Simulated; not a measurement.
**Quasiparticle gap of Ge2As4W (MoSi2N4-type monolayer)**

Wanted: the gap of Ge2As4W (MoSi2N4-type monolayer) with a many-body correction, and the time that it takes.

Main program and level: unnamed code; LDA, then G0W0 on it, plane waves, PAW.

### 1. The structure

The cell holds 7 atoms: 1 W, 4 As and 2 Ge. Its edges and angles: a = 3.610 Å, b = 3.610 Å, c = 43.200 Å, α = 90.0°, β = 90.0°, γ = 120.0°. Vacuum lies along c.

The structure was relaxed with LDA. The runs that relaxed it are not among those shown. Spin-orbit coupling is left out unless a step names it. The Coulomb interaction is cut off across the vacuum.

The logs state that the PAW files were generated under PBE.

### 2. Bands along the symmetry lines

Levels along a band path and on the mesh show where this functional puts the band edges.

This step: DFT, LDA, plane waves, PAW; PAW set soft_1.

Input file input.yaml:

```yaml
crystal:
  lattice:
    - [3.6098771035, 0.0, 0.0]
    - [-1.8049385518, 3.1262452762, 0.0]
    - [0.0, 0.0, 43.2]
  atoms:
    - { symbol: W, position: [0.0, 0.0, 0.5] }
    - { symbol: As, position: [0.3333333333, 0.6666666667, 0.5335697027] }
    - { symbol: As, position: [0.3333333333, 0.6666666667, 0.4664302973] }
    - { symbol: Ge, position: [0.3333333333, 0.6666666667, 0.5889312921] }
    - { symbol: Ge, position: [0.3333333333, 0.6666666667, 0.4110687079] }
    - { symbol: As, position: [0.6666666667, 0.3333333333, 0.6157689906] }
    - { symbol: As, position: [0.6666666667, 0.3333333333, 0.3842310094] }
  periodic: [true, true, false]
kpoints:
  mp_grid: { grid: [6, 6, 1] }
  band_path:
    path:
      - [0, 0, 0]
      - [0.5, 0, 0]
      - [0.3333333333333, 0.3333333333333, 0]
      - [0, 0, 0]
    npoints: 10
hamiltonian:
  xc: lda
  pseudopotentials: { kind: paw, paw: { folder: soft_1 }, xc_functional: pbe }
scf:
  occupations: { method: fermi_dirac, width: 0.02 }
  n_extra_bands: 6
output:
  eigenvalues: true
  write_density: true
  write_potential: true
  elf: true
  volumetric_format: npy
```

Started as:

```
$ dft run input.yaml --threads 8 --pin off --max-ram 17510MiB --backend cpu --events-out ev --progress --plain --runs-dir out
```

Numbers of over 12 decimals in the logs are rounded to 6 here.

The program printed:

```text
scf.n_extra_bands = 6 over 51 filled bands (N_el = 102.0): the run solves 57 bands
Engine: dft, aarch64-unknown-linux-gnu
Pseudopotentials: kind: paw
Pseudopotential: W, paw, valence charge 14, recommended cutoff 420 eV (normal), soft_1/W.paw
Pseudopotential: As, paw, valence charge 15, recommended cutoff 420 eV (normal), soft_1/As.paw
Pseudopotential: Ge, paw, valence charge 14, recommended cutoff 420 eV (normal), soft_1/Ge.paw
Functional definition: SPW92
  exchange = slater_x
  correlation = pw_c
Crystal: 7 atoms, lattice volume = 487.528 Å³
Basis set: ecut = 420 eV, 9409 PW (Γ)
Bands: 57, of which v1, the nominal top of the filled ones, is band 51 counted from 1 (50 counted from 0)
Symmetry: 12 space group operations
Space group: P-6m2 (ITA 187), of the structure as read, at distance tolerance 7.9e-5 Å
k-points: 7 of 36 (time reversal used)
Non-local potential: W, projectors of the file, l = 0: 3, l = 1: 2, l = 2: 2, l = 3: 1
Non-local potential: As, projectors of the file, l = 0: 2, l = 1: 2, l = 2: 3, l = 3: 1
Non-local potential: Ge, projectors of the file, l = 0: 2, l = 1: 2, l = 2: 3, l = 3: 1
PAW form: soft (Blöchl's): semilocal exchange-correlation on the pseudo side does not see the compensation charge
PAW frozen core: W, regenerated for the run's functional, and the local potential with it (the file was generated under x = pbe(κ = 0.804, μ = 0.219515), c = pbe(β = 0.066725))
PAW frozen core: As, regenerated for the run's functional, and the local potential with it (the file was generated under x = pbe(κ = 0.804, μ = 0.219515), c = pbe(β = 0.066725))
PAW frozen core: Ge, regenerated for the run's functional, and the local potential with it (the file was generated under x = pbe(κ = 0.804, μ = 0.219515), c = pbe(β = 0.066725))
PAW one-centre angular grid: W, 590 points (default); XC on 64 Gauss nodes
PAW one-centre angular grid: As, 590 points (default); XC on 64 Gauss nodes
PAW one-centre angular grid: Ge, 590 points (default); XC on 64 Gauss nodes
Initial density: superposition of atomic densities (neutral atoms: chi_scale 0, normalization atom)
Initial wavefunctions: pseudopotential atomic-orbital guess
Functional: x = slater, c = lda
SCF iter   1: F=—  HF=-37657.101123 eV  |F-HF|=—  |Δ(HF+E_count)|=         —  Δρ=2.01e-2  dr2=3.27e0  ethr=3.10e-3  ⟨swp⟩=12.0  Hψ=1981  notcnv=0
preconditioner: auto → LDOS  [insulator: Δε(μ)=0.186 eV  Ē_g=7.769 eV  σ=0.020 eV  W_gap=0.98  n_scr=82 (ndim 8)  ℏωp=9.8 eV  f_vac=0.682  D(μ)=0.14/eV (n_scr^D=2)  ε∞_Penn≈2.6  β→1.0]
SCF iter   2: F=—  HF=-37657.239459 eV  |F-HF|=—  |Δ(HF+E_count)|=   1.38e-1  Δρ=1.27e-2  dr2=8.20e0  ethr=3.10e-3  ⟨swp⟩=5.3  Hψ=1032  notcnv=0  defer=10  recentre
SCF iter   3: F=—  HF=-37656.343732 eV  |F-HF|=—  |Δ(HF+E_count)|=   8.96e-1  Δρ=5.30e-3  dr2=1.76e-1  ethr=3.10e-3  ⟨swp⟩=4.0  Hψ=704  notcnv=0  defer=5
SCF iter   4: F=—  HF=-37656.318412 eV  |F-HF|=—  |Δ(HF+E_count)|=   2.53e-2  Δρ=2.39e-3  dr2=1.23e-1  ethr=1.73e-4  ⟨swp⟩=4.4  Hψ=809  notcnv=0  defer=9
SCF iter   5: F=—  HF=-37656.297767 eV  |F-HF|=—  |Δ(HF+E_count)|=   2.06e-2  Δρ=5.17e-4  dr2=3.92e-3  ethr=1.21e-4  ⟨swp⟩=3.9  Hψ=686  notcnv=0  defer=9
SCF iter   6: F=—  HF=-37656.297067 eV  |F-HF|=—  |Δ(HF+E_count)|=   7.00e-4  Δρ=2.07e-4  dr2=5.22e-4  ethr=3.84e-6  ⟨swp⟩=3.3  Hψ=786  notcnv=0  defer=9
SCF iter   7: F=—  HF=-37656.297073 eV  |F-HF|=—  |Δ(HF+E_count)|=   6.77e-6  Δρ=7.25e-5  dr2=4.82e-5  ethr=5.12e-7  ⟨swp⟩=3.3  Hψ=648  notcnv=0  defer=9
SCF iter   8: F=—  HF=-37656.297056 eV  |F-HF|=—  |Δ(HF+E_count)|=   1.70e-5  Δρ=1.77e-5  dr2=4.14e-6  ethr=4.72e-8  ⟨swp⟩=3.4  Hψ=803  notcnv=0  defer=9
SCF iter   9: F=—  HF=-37656.297058 eV  |F-HF|=—  |Δ(HF+E_count)|=   1.58e-6  Δρ=5.74e-6  dr2=2.51e-7  ethr=4.06e-9  ⟨swp⟩=3.6  Hψ=840  notcnv=0  defer=9
SCF iter  10: F=-37656.297058 eV  HF=-37656.297058 eV  |F-HF|=1.02e-9  |Δ(HF+E_count)|=   3.06e-7  Δρ=1.20e-6  dr2=8.62e-9  ethr=9.80e-11  ⟨swp⟩=12.1  Hψ=1476  notcnv=0
SCF 1 converged in 10 iterations: F = -37656.297058 eV  dr2 = 8.62e-9
  greatest PAW one-centre occupation: 0.999 electrons in one spin orbital (limit 2), on the As atom at site 2 (counted from 0), in its partial waves of l = 2
NSCF: frozen V_eff on 31 k-points
WARN: The output density's exchange-correlation potential varies sharply where the density is thin. Do not read a vacuum level from v_tot or v_xc, or from such a field of the output density. On a cell that repeats whose density bears no net charge and no dipole along the vacuum's axis use v_es (v_loc + v_h of the components); under efield.dipole_correction with no amplitude use v_es + v_field, which holds any externa [...]
SCF converged after 10 iterations
Free energy (F): -37656.297058 eV
Harris-Foulkes:  -37656.297058 eV  (|F-HF|=1.02e-9)
Internal energy: -37656.297057 eV  (E = F + TS)
E sigma→0 (E₀):  -37656.297058 eV
Entropy (-TS):   -0.000001 eV (-0.000 meV/atom)
Fermi energy:    -4.831957 eV
--- Per-component energies (eV) ---
  E_band       = -2990.280349
  E_kinetic    = 1004.395842
  E_local      = -578002.313626  (includes V_loc(G=0)·N_el)
  E_nonlocal   = -1132.450114
  E_hartree    = 288517.362187
  E_xc         = -690.342348
  E_vxc        = -659.795166  (∫ρ·V_xc dr)
  E_paw        = -19925.010534  (= ΣΔE_a)
  E_vpaw       = -1234.811798  (= ΣTr[D̂ρ^β])
  E_aug_tail   = 0.000141  (compensation charges beyond the density's cutoff)
  E_ewald      = 272559.660574
  E_core_change = 12.400819  (= ΣΔE_core)
  E_smearing   = -0.000001  (= −TS)
  E_closure    = -0.000000  (closes the sum)
  Σ components = -37656.297058   (vs F -37656.297058, Δ=0.00e0)
--- Band table (eV; the first three rows and the last of 7) ---
  k-point 0: bands = [... 47 lower, -5.3762, -5.3504, -5.3504, -5.1964, -3.0023, -2.9897, -2.1026, -2.1026, ... 2 higher]
  k-point 1: bands = [... 47 lower, -6.0521, -5.9960, -5.9912, -5.3791, -3.0816, -2.9168, -2.4054, -2.1403, ... 2 higher]
  k-point 2: bands = [... 47 lower, -6.8414, -6.4721, -6.3300, -5.9636, -3.9984, -3.4769, -3.2603, -2.9549, ... 2 higher]
  k-point 6: bands = [... 47 lower, -7.0255, -6.9429, -6.8959, -5.0552, -4.6087, -4.2496, -3.1327, -2.6965, ... 2 higher]
```

Wall time 9.8 s (8 threads of Arm Neoverse V2, shared host); peak memory 1.8 GiB; 75 s of CPU time.

This step gave:

```yaml
filled_bands: 51
gap: 0.4466 eV
valence_top_at: K
conduction_bottom_at: K
least_direct_gap: 0.4466 eV
cell_height: 43.20 Å
thickness_between_outer_atoms: 10.00 Å
ionisation_potential_top_face: 5.055 eV
electron_affinity_top_face: 4.609 eV
```

Over mesh and path the gap is 0.447 eV, direct, at k = (0.333, 0.333, 0.000). The program's warnings for this run: xc potential rough in thin density.

Electronic bands along the path, in eV, zero at the top of the highest nominally filled band:

```csv
point,band 48,band 49,band 50,band 51,band 52,band 53,band 54,band 55
Γ,-0.32,-0.30,-0.30,-0.14,2.05,2.07,2.95,2.95
halfway,-1.43,-1.41,-1.12,-0.67,1.68,1.90,1.93,2.56
M,-2.11,-1.36,-1.00,-0.88,0.97,1.27,1.53,1.57
halfway,-2.25,-2.08,-1.41,-0.39,0.72,1.11,1.55,2.55
K,-1.97,-1.89,-1.84,0.00,0.45,0.81,1.92,2.36
halfway,-1.94,-1.92,-1.00,-0.75,1.51,1.97,2.35,2.90
Γ,-0.32,-0.30,-0.30,-0.14,2.05,2.07,2.95,2.95
```

ELF in the ca plane at fractional y = 0.667, with atoms of As and Ge within 0.2 Å of it. It is the smooth field of the valence electrons, not physical close to the nuclei.

Ten even steps from '0' (0.00) to '9' (0.73), each cell a mean:
```
00000000000000024788877753111355322223543111
00000000000000125899877642100233223222331001
00000000000000013678778764223577532236765223
00000000000000001234577766566789963469987655
00000000000000000011355434699755774477557986
00000000000000000001244243699411563364115996
00000000000000000001245233699522663465226996
00000000000000000112466555678878874478778876
00000000000000002456778765445789843358986544
```
Columns run along c (16.0 Å, from fractional 0.21 to 0.58 of the cell), rows up along a (3.6 Å). Atoms in or near the plane, at fractional coordinates: As at (0.53, 0.33), As at (0.47, 0.33), Ge at (0.41, 0.33).

Valence density in the ca plane at fractional y = 0.667, with atoms of As and Ge within 0.2 Å of it. It is the smooth field of the valence electrons, not physical close to the nuclei.

Values in e/Å³, 5 rows by 16 columns, each cell a mean:
```
 0  0  0  0  0  0  0  0  0  0  0  0  0  0  0  0
 0  0  0  0  0  0  0  0  0  0  0  0  0  0  0  0
 0  0  0  0  3  4  1  6  0  1  6  0  6  1  0  0
 0  0  0  0  6  9  1 15  1  1 15  1 13  2  0  0
 0  0  0  0  0  0  0  1  0  0  1  0  1  0  0  0
```
Columns run along c (16.0 Å, from fractional 0.30 to 0.67 of the cell), rows up along a (3.6 Å). Atoms in or near the plane, at fractional coordinates: As at (0.53, 0.33), As at (0.47, 0.33), Ge at (0.59, 0.33), Ge at (0.41, 0.33).

### 3. G0W0 on the 6×6×1 mesh

G0W0 replaces the xc potential by a self-energy built once from the orbitals of the start. Levels are corrected in the window of bands that the input names, at points of the mesh.

This step: G0W0 on LDA, plane waves, PAW; PAW set soft_1.

input.yaml, the sections that differ from step 2:

```yaml
kpoints:
  mp_grid: { grid: [6, 6, 1] }
scf:
  occupations: { method: fixed }
  convergence: { dr2_threshold: 1.0e-10 }
gw:
  n_empty_bands: 580
  ecut_chi: 65.0
  qp_bands: [v2, c2]
  qp_kpoints: band_edges
  screening: { model: contour_deformation }
# crystal, hamiltonian: as in step 2
# output: removed
```

The program printed:

```text
[...]
Crystal: 7 atoms, lattice volume = 487.528 Å³
Basis set: ecut = 420 eV, 9409 PW (Γ)
Bands: 62, of which v1, the nominal top of the filled ones, is band 51 counted from 1 (50 counted from 0)
Symmetry: 12 space group operations
[...]
k-points: 7 of 36 (time reversal used)
[...]
SCF iter   1: F=—  HF=-37657.103318 eV  |F-HF|=—  |Δ(HF+E_count)|=         —  Δρ=2.00e-2  dr2=3.24e0  ethr=3.10e-3  ⟨swp⟩=6.9  Hψ=1642  notcnv=0  defer=56
[...]
SCF iter  14: F=-37656.297058 eV  HF=-37656.297058 eV  |F-HF|=1.09e-10  |Δ(HF+E_count)|=  3.20e-10  Δρ=4.38e-8  dr2=4.36e-11  ethr=1.00e-12  ⟨swp⟩=3.0  Hψ=966  notcnv=0
SCF 1 converged in 14 iterations: F = -37656.297058 eV  dr2 = 4.36e-11
[...]
NSCF: frozen V_eff on 7 k-points
G₀W₀ screening: q 1/7
[... further progress lines ...]
SCF converged after 14 iterations
Free energy (F): -37656.297058 eV
[...]
Internal energy: -37656.297058 eV  (E = F + TS)
E sigma→0 (E₀):  -37656.297058 eV
Fermi energy:    -5.055202 eV
[...]
--- Band table (eV; the first three rows and the last of 7) ---
  k-point 0: bands = [... 47 lower, -5.3762, -5.3504, -5.3504, -5.1964, -3.0023, -2.9897, -2.1026, -2.1026, ... 7 higher]
  k-point 1: bands = [... 47 lower, -6.0521, -5.9959, -5.9912, -5.3791, -3.0816, -2.9168, -2.4054, -2.1403, ... 7 higher]
  k-point 2: bands = [... 47 lower, -6.8414, -6.4721, -6.3300, -5.9636, -3.9984, -3.4769, -3.2603, -2.9549, ... 7 higher]
  k-point 6: bands = [... 47 lower, -7.0254, -6.9429, -6.8959, -5.0552, -4.6086, -4.2496, -3.1327, -2.6965, ... 7 higher]
  ° read free of the cell's end (the report's vacuum.weakly_bound_levels)
--- G₀W₀: contour deformation, 8 samples at zero and on the imaginary axis and 1 off it, 36 q-points, 580 empty bands' worth ---
  eigenvalues of the whole cell's RPA ε∞ on this k-mesh (on a slab, of 1 + 4πα/V) = 1.2749, 11.6926, 11.6926; static W/v taken at q = 0 is 0.230367
  bands read: the sum over 631 bands ends inside a degenerate multiplet in 1 slot, whose members it reads at an even weight; the widest, k=0: bands 631 to 632 (counted from 1) at 1/2 each
  gw.qp_kpoints: band_edges: 6 of 7 stored k-points solved, in 2 passes; an edge of the gap read off the rows below is read off those points alone
    valence top: of the k-points left out ik 4 came nearest to being solved in a further pass, in band 51 (counted from 1, as in the quasiparticle table): it holds the edge there only if its correction is more favourable than any solved in that band by at least 0.746 eV; those differ by 0.226 eV
    conduction bottom: of the k-points left out ik 4 came nearest to being solved in a further pass, in band 52 (counted from 1, as in the quasiparticle table): it holds the edge there only if its correction is more favourable than any solved in that band by at least 0.958 eV; those differ by 0.654 eV
  `?` marks the rows in doubt; gw_qp.tsv's column doubts and the gw_qp event give each row's grounds
    ik  band        ε_KS         Σx   Σc(E_QP)       V_xc       Z   E_QP_lin       E_QP  E_QP is
     0    50     -5.3504   -16.8468     1.0975   -15.7890  0.6790    -5.3110    -5.3106  root
     0    51     -5.1964   -16.7568     0.7148   -16.2340  0.6664    -5.0093    -5.0044  root
     0    52     -3.0023   -11.2083    -3.7275   -15.9790  0.6846    -2.1734    -1.9591  root ?
     0    53     -2.9897   -10.7301    -3.7617   -15.5386  0.6886    -2.1599    -1.9430  root ?
     1    50     -5.9912   -16.8345     1.2940   -15.5619  0.6734    -5.9699    -5.9697  root
     1    51     -5.3791   -17.5365     0.8399   -16.9086  0.6602    -5.1731    -5.1671  root
     1    52     -3.0816   -10.2839    -3.8190   -14.4918  0.6744    -2.6262    -2.6927  root ?
     1    53     -2.9168   -10.6014    -3.9973   -15.0285  0.6788    -2.3872    -2.4870  root ?
     2    50     -6.3300   -15.8456     1.4316   -14.4200  0.6650    -6.3240    -6.3240  root
     2    51     -5.9636   -17.0558     0.9809   -16.2570  0.6450    -5.7866    -5.7815  root
     2    52     -3.9984   -11.5006    -3.6498   -15.5769  0.6773    -3.4588    -3.5718  root ?
     2    53     -3.4769    -9.6382    -3.8463   -13.9040  0.8280    -2.8590    -3.0574  root ?
     3    50     -6.0552   -16.5957     0.9651   -15.7835  0.6487    -5.9062    -5.9023  root
     3    51     -5.9392   -17.7299     1.4500   -16.4171  0.6695    -5.8050    -5.8020  root
     3    52     -4.0828   -10.2925    -3.4950   -14.2015  0.6863    -3.5758    -3.6688  root ?
     3    53     -3.7826   -11.0330    -3.4172   -15.2997  0.6680    -3.2047    -2.9332  root ?
     5    50     -6.4809   -15.9576     1.5906   -14.3465  0.6676    -6.5015    -6.5014  root
     5    51     -5.6582   -18.0083     0.6587   -17.6370  0.6527    -5.3808    -5.3707  root
     5    52     -4.2352   -13.3952    -3.0528   -17.2723  0.6683    -3.6780    -3.4109  root ?
     5    53     -3.6072   -14.1615    -3.9123   -18.9348  0.6247    -3.0243    -2.7461  root ?
     6    50     -6.8959   -15.4535     1.7133   -13.6386  0.6550    -6.9992    -6.9974  root
     6    51     -5.0552   -18.4434     0.0591   -18.7473  0.6606    -4.7058    -4.6922  root
     6    52     -4.6086   -14.9503    -3.2094   -18.6559  0.6555    -4.0625    -4.1125  root ?
     6    53     -4.2496   -12.3610    -3.3002   -16.5187  0.6783    -3.6368    -3.3921  root ?
```

It took 10 min on 8 threads; peak memory 15 GiB; 78 min of CPU time.

This step gave:

- bands summed: 631
- plane waves in the screening matrix: 615
- q-points in the mesh: 36
- G0W0 gap over the corrected points: 0.5798 eV
- k of the valence top: 0.3333, 0.3333, 0
- k of the conduction bottom: 0.3333, 0.3333, 0
- starting gap on the mesh: 0.4466 eV
- Z at the valence top: 0.6606
- Z at the conduction bottom: 0.6555
- least direct G0W0 gap over the corrected points: 0.5798 eV

Over 6 of 7 irreducible mesh points the G0W0 gap is 0.580 eV, direct, at k = (0.333, 0.333, 0.000). The LDA gap of this run on the mesh is 0.447 eV. The two states that bound the G0W0 gap lie that far apart at the start, so the correction of the gap is 0.580 − 0.447 = +0.133 eV. The program's warnings for this run: metallic iterate. The program marks 12 of the 24 corrected levels as in doubt (energies apart, Σc rises), among them the conduction bottom.

Labels follow the order of the start: v1 is the top filled band, c1 the lowest empty one; levels that stay degenerate share a row, the window can cut a multiplet, doubted levels are not marked in this list, bands outside the window were not corrected, and the list may be a part of the corrected levels. Levels before and after the correction, in eV, zero at the valence-band top of each column:

```
           conduction bottom  valence top
Kohn-Sham               0.45         0.00
     G0W0               0.58         0.00
```

```
                        level  occupation  energy (eV)
Kohn-Sham  (0.333 0.333 0) v2           2       -1.841
Kohn-Sham  (0.333 0.333 0) v1           2        0.000
Kohn-Sham  (0.333 0.333 0) c1           0        0.447
Kohn-Sham  (0.333 0.333 0) c2           0        0.806
     G0W0  (0.333 0.333 0) v2           2       -2.305
     G0W0  (0.333 0.333 0) v1           2        0.000
     G0W0  (0.333 0.333 0) c1           0        0.580
     G0W0  (0.333 0.333 0) c2           0        1.300
```

The parts of the quasiparticle energy for the two states that bound the G0W0 gap, in eV on the run's own scale (QP = start + Σx + Σc − Vxc, with Σc at the quasiparticle energy):

```
             edge                      k  band   start       Σx      Σc      Vxc      Z      QP
      valence top  (0.333, 0.333, 0.000)    51  −5.055  −18.443   0.059  −18.747  0.661  −4.692
conduction bottom  (0.333, 0.333, 0.000)    52  −4.609  −14.950  −3.209  −18.656  0.655  −4.112
```

[end of part 1 of 2]

[Paths, hosts, dates, memory and timing lines, banners, echoed tables and standing remarks are left out of the program output.]

[Logs are printed without paths, hosts, clocks, repeated set-up lines and the standing remarks that a program may print on its own settings, such as how far it seeks lower states.]

[Runs of the session that timed out or met a known fault of the program may be left out.]

[Cells called generated may have been cut or substituted from an entry of the Crystallography Open Database or the Materials Project.]

[Hosts, paths, dates, database ids (printed as entryN), source tags and the programs' standing remarks are cut or masked in the printed files.]
